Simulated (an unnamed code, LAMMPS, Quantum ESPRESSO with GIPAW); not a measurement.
# Reading the 29Si spectrum of a model borosilicate glass

The model is a borosilicate glass of 29 atoms, Si3B2Li10O14, relaxed by DFT. Its 29Si parameters were calculated by GIPAW (PBE, shifts against TMS).

Simulated spectrum: 29Si MAS at 25 kHz, 11.7 T (99.0 MHz), lines broadened by 2 ppm; rigid lattice, with dipolar and J couplings left out.

(δ (ppm), intensity): (-61.6, 0.00), (-62.7, 0.00), (-63.9, 0.00), (-65.0, 0.01), (-66.2, 0.01), (-67.3, 0.02), (-68.5, 0.09), (-69.6, 0.58), (-70.5, 0.99), (-70.8, 0.93), (-71.9, 0.27), (-73.0, 0.04), (-74.2, 0.02), (-75.3, 0.01), (-76.5, 0.01), (-77.6, 0.00), (-78.8, 0.01), (-79.9, 0.01), (-81.1, 0.00), (-82.2, 0.01), (-83.3, 0.01), (-84.5, 0.02), (-85.6, 0.05), (-86.8, 0.32), (-87.9, 0.98), (-88.1, 1.00), (-89.1, 0.53), (-90.2, 0.12), (-91.4, 0.33), (-92.5, 0.98), (-92.7, 1.00), (-93.7, 0.52), (-94.8, 0.08), (-95.9, 0.02), (-97.1, 0.01), (-98.2, 0.01), (-99.4, 0.00), (-100.5, 0.00), (-101.6, 0.00)

Well-separated maxima, weaker and overlapping ones left out (ppm: height): -70.5: 0.99, -88.1: 1.00, -92.7: 1.00.

| line | δ_iso (ppm) | span on the shift scale (ppm) |
| --- | --- | --- |
| 1 | -70.5 | 82.3 |
| 2 | -88.1 | 57.5 |
| 3 | -92.7 | 53.1 |

Q: Sort the Si atoms by their surroundings.

In the model: Q1: line 1; Q2: line 2; Q3: line 3. Some classes lie closer than the error of the calculation, or overlap, so these parameters alone don't settle every line.

| atom | surroundings | further | mean bond (Å) | bridge angle (°) | δ_iso (ppm) |
| --- | --- | --- | --- | --- | --- |
| Si3 | Q1 | next 1 B | 1.654 | 128 | -70.5 |
| Si1 | Q2 | next 1 B, 1 Si | 1.653 | 152 | -88.1 |
| Si2 | Q3 | next 2 B, 1 Si | 1.642 | 143 | -92.7 |

The mean 29Si shift falls with the number of bridging anions, by 5 to 18 ppm per bridge from Q1 to Q3, the order on which Qn assignments rest, though with so few atoms angles weigh in as well. A cell this small, quenched at 50 K/ps, samples local units but gives no reliable shares of them. The cell's shape was held, which leaves principal stresses that differ by up to 5.6 GPa. The response used a single k-point, (¼, ¼, ¼). In tests on three oxide cells of about 25 atoms that left errors of 1 to 3.5 ppm on Si and Al, under 1 ppm on B, Li and H and 5 to 12 ppm on O (r.m.s., against a shifted 2×2×2 mesh); other nuclei were not tested. Spans missed by up to 10 ppm on Si and Al and by tens of ppm on O, so none are given for anions. The reference line of 29Si has a scatter of 1.5 ppm.

Measured cost of this study's runs, whether or not they are used above (PBE, Li10Si3B2O14, 29 atoms, k-mesh 1×1×1, cutoff 50 Ry), all on 4 MPI ranks of Arm Neoverse V2, shared host:

| program | run | wall time |
| --- | --- | --- |
| Quantum ESPRESSO's pw.x | SCF | 48 s |
| Quantum ESPRESSO's gipaw.x | NMR shieldings | 5.4 min |

Each time is that of one step. Some steps read the files of earlier runs, which need not all be listed here.

[Hosts, paths, dates, database ids (printed as entryN), source tags and the programs' standing remarks are cut or masked in the printed files.]

[Where a shifted k mesh is named, it is that of the shielding runs; field gradients and relaxations by the unnamed code can have run on the unshifted mesh.]

[This study's Quantum ESPRESSO runs used a patched development version (8.0dev).]
